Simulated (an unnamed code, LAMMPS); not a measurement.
# Glassy 69SiO2-19Al2O3-6SrO-6Li2O (mol %) (106 atoms): a short ab initio trajectory, part 4 of 4

How do the atoms of glassy 69SiO2-19Al2O3-6SrO-6Li2O (mol %) (106 atoms) move, and what local order do they keep?

unnamed code; Kohn-Sham DFT, PBE, PAW (set soft_2), plane waves.

The cell: 22 Si, 12 Al, 2 Sr, 4 Li and 66 O. The quench rate of 50 K/ps is many orders above laboratory rates. The network of bonds at the start is that of the classical potential that made the cell. Sampling is at Γ alone, for a cell whose shortest periodic width is 11 Å.

So far, density (g/cm³): step 5 (local order late in the run) 2.72.

### Step 6. Single point at the last frame (continued)

Electrostatic potential energy in the ac plane at fractional y = 0.208, with atoms of Si and Al and Sr and O within 0.2 Å of it. With pseudopotentials it is smooth inside the atoms' cores, unlike the true potential.

Ten even steps from '_' (-48 eV) to '@' (11 eV), each cell a mean:
```
::**%%@@@@@@@@@@@@@@@@@@%%%%%%**==**%%%%%%%%@@@@@@@@%%**::____
__++%%%%@@@@@@@@%%%%@@@@@@@@@@++--==##**==++##%%@@@@%%++______
..**%%@@@@@@@@##--::++@@@@@@@@%%####++..__..++%%@@@@%%**::____
##%%%%@@@@@@@@**::..==%%@@@@@@@@@@%%++..____==%%@@@@@@%%##**++
%%@@@@@@@@@@@@%%**++##%%@@@@@@@@@@%%##++==++##%%@@@@@@@@%%%%%%
@@@@@@@@@@@@@@@@@@%%%%%%@@@@@@@@@@@@@@##====##@@@@@@@@@@@@@@@@
%%%%##%%%%@@@@@@@@%%%%%%@@@@@@@@@@@@@@++____==@@@@@@@@@@@@@@@@
##==::==##%%@@@@@@@@@@@@@@%%%%@@@@@@@@##--::**@@@@@@@@@@@@@@%%
++..__..++%%@@@@@@@@@@@@%%%%%%@@@@@@@@%%##**##%%@@@@@@@@@@@@%%
**--::==##%%@@@@@@@@%%##++--==##%%@@@@%%**++**##@@@@@@@@@@@@%%
%%######%%@@@@@@@@@@%%==______==##**++####****%%@@%%@@@@@@@@@@
@@%%##%%@@@@@@@@@@@@%%==______==++....==%%%%%%@@@@%%%%@@@@@@@@
@@%%##%%@@@@@@@@@@@@@@##++==++##**--::++%%@@@@@@@@@@%%######%%
%%@@@@@@@@@@@@@@@@@@@@@@%%%%%%%%%%######%%@@@@@@@@%%********##
%%@@@@@@@@@@%%@@@@@@@@@@@@@@@@@@%%##******%%@@@@@@%%**####****
%%@@@@@@@@%%##%%@@@@@@@@@@@@@@@@%%**********%%**++####******##
@@@@@@@@##--..==%%@@@@@@@@@@@@@@%%********##%%**++##%%%%##%%%%
@@@@@@@@##::..==%%@@@@@@@@@@@@@@%%####**##%%@@@@@@@@@@@@@@@@@@
@@@@@@@@@@####%%@@@@@@@@@@@@@@##----**%%@@@@@@@@@@@@@@@@@@@@@@
@@@@@@@@@@@@@@@@@@@@@@@@@@@@%%++....==@@@@@@@@@@@@@@@@@@@@@@@@
@@@@@@@@@@@@@@@@@@@@@@@@%%**++++====##@@@@@@@@@@@@@@@@@@@@@@@@
@@@@@@@@@@@@@@@@@@@@@@%%++..____++%%@@@@@@@@@@@@@@@@@@@@@@@@@@
%%@@@@@@@@@@@@@@@@@@@@%%==______==%%@@@@@@@@@@@@@@@@@@@@%%%%%%
##%%%%@@@@@@@@@@@@@@@@%%##==::--**%%@@@@@@@@@@@@@@@@@@%%##****
```
Columns run along a (11.0 Å; values clipped at the 3rd and 97th percentile), rows up along c (11.0 Å). Atoms in or near the plane, at fractional coordinates: Si at (0.46, 0.07), Si at (0.43, 0.53), Al at (0.91, 0.39), Sr at (0.96, 0.93), O at (0.67, 0.71), O at (0.20, 0.28), O at (0.54, 0.18), O at (0.29, 0.86).

Mean Löwdin charges: Al +1.34, Li +0.83, O -0.83, Si +1.73, Sr +1.85 e (they miss 1.2 % of the electrons, so they add up to more than the cell's charge).

A closer look about O98, picked at random: 15 atoms, nearest first, numbered in the order of the input, with positions taken from that point.

```csv
atom,x,y,z,distance (Å),bonds,Löwdin charge (e),Fx,Fy,Fz (eV/Å)
O98,0.00,0.00,0.00,0.00,3,-0.77,0.18,0.85,0.10
Si11,-0.01,-0.26,1.63,1.65,4,1.71,1.72,-1.32,-1.77
Al29,1.52,0.57,-1.07,1.94,5,1.32,0.41,-0.20,0.24
Al27,-1.80,-0.46,-1.07,2.15,5,1.30,0.17,-0.13,0.54
O74,1.51,0.25,2.01,2.53,2,-0.80,0.22,0.05,0.17
O65,-0.71,-2.08,-1.30,2.55,3,-0.89,-0.62,0.27,-0.06
O59,-1.28,0.84,-2.18,2.66,2,-0.82,-0.39,-1.56,1.86
O106,-0.41,-1.86,1.89,2.68,2,-0.80,-0.14,1.29,1.18
O91,-2.72,0.09,0.49,2.76,2,-0.80,0.33,-0.72,-0.88
O52,1.37,-0.77,-2.30,2.79,2,-0.81,-0.47,-1.63,0.44
O44,-0.92,0.53,2.65,2.86,3,-0.88,-1.23,-0.18,1.31
O95,2.03,2.47,-0.19,3.20,3,-0.80,0.61,-0.91,0.48
Si3,0.56,-2.23,-2.32,3.27,4,1.65,1.86,1.74,1.88
O57,3.28,0.31,-0.56,3.34,2,-0.80,-1.78,0.29,-1.51
O68,0.03,3.07,1.54,3.44,3,-0.88,-0.51,0.23,-0.35
```

The column of bonds counts only the pairs O-Si within 2.16 Å, O-Al within 2.48 Å, O-Li within 2.58 Å, O-Sr within 3.05 Å; other neighbours, such as metal atoms beside each other in a compound, aren't counted, and periodic images can show an atom twice.

### Step 7. Summary of results

- mean temperature, second half: 474.2 K
- temperature swing, second half: 23.11 K
- slope of the conserved energy against time, by least squares: -0.0089 meV/atom/ps
- free energy per atom: -621.8602 eV/atom
- pressure: 1.647 GPa
- r.m.s. force component: 1.033 eV/Å
- gap (highest filled to lowest empty level): 3.697 eV
- wall time of the 3 DFT runs: 32 min

**Reading.** Over the second half of 320 fs the temperature averages 474 K with swings of 23 K r.m.s. The conserved energy stays within 0.14 meV/atom, peak to peak. The mean temperature of 474 K lies well off the 300 K of the input: without a thermostat, the energy that the start releases heats the cell. The count of bonds goes from 163 in the first frame to 166 in the last, by one set of cutoffs: 1 pairs passed out of them and 4 came within. The run spans 0.32 ps, too short for its means to be equilibrium values. With the cutoffs above, 83 % of Al atoms have 4, 50 % of Li atoms have 4, 52 % of O atoms have 3 and all Si atoms have 4 bonded neighbours. 88 % of the oxygens bridge two formers (Si and Al) and 2 % are non-bridging; 11 % join three.

The highest filled and lowest empty levels differ by 3.70 eV (at Γ alone); a semilocal functional tends to put such gaps too low. In a disordered cell it changes from sample to sample, and tail or defect levels can set it.

What to keep in mind: The starting topology of bonds comes from the classical model; in DFT 1 of its 163 bonded pairs passed out of the cutoffs and 4 came within them. The pressure of 1.6 GPa is that of one thermal frame at a volume set beforehand, without the kinetic term.

Wall times in the study that this comes from, which may hold more runs than are used here (SrLi2Al6Si11O33, 106 atoms), on shared hosts:

| program | run | level | k-mesh | cutoff | hardware | wall time |
| --- | --- | --- | --- | --- | --- | --- |
| unnamed code | SCF | PBE | 1×1×1 | 420 eV | 4 threads of Arm Neoverse V2 | 11 s |
| unnamed code | dynamics of 320 steps | PBE | 1×1×1 | 420 eV | 4 threads of Arm Neoverse V2 | 32 min |
| unnamed code | SCF and DOS | PBE | 1×1×1 | 420 eV | 4 threads of Arm Neoverse V2 | 21 s |

[Logs are printed without paths, hosts, clocks, repeated set-up lines and the standing remarks that a program may print on its own settings, such as how far it seeks lower states.]

[Hosts, paths, dates, database ids (printed as entryN), source tags and the programs' standing remarks are cut or masked in the printed files.]
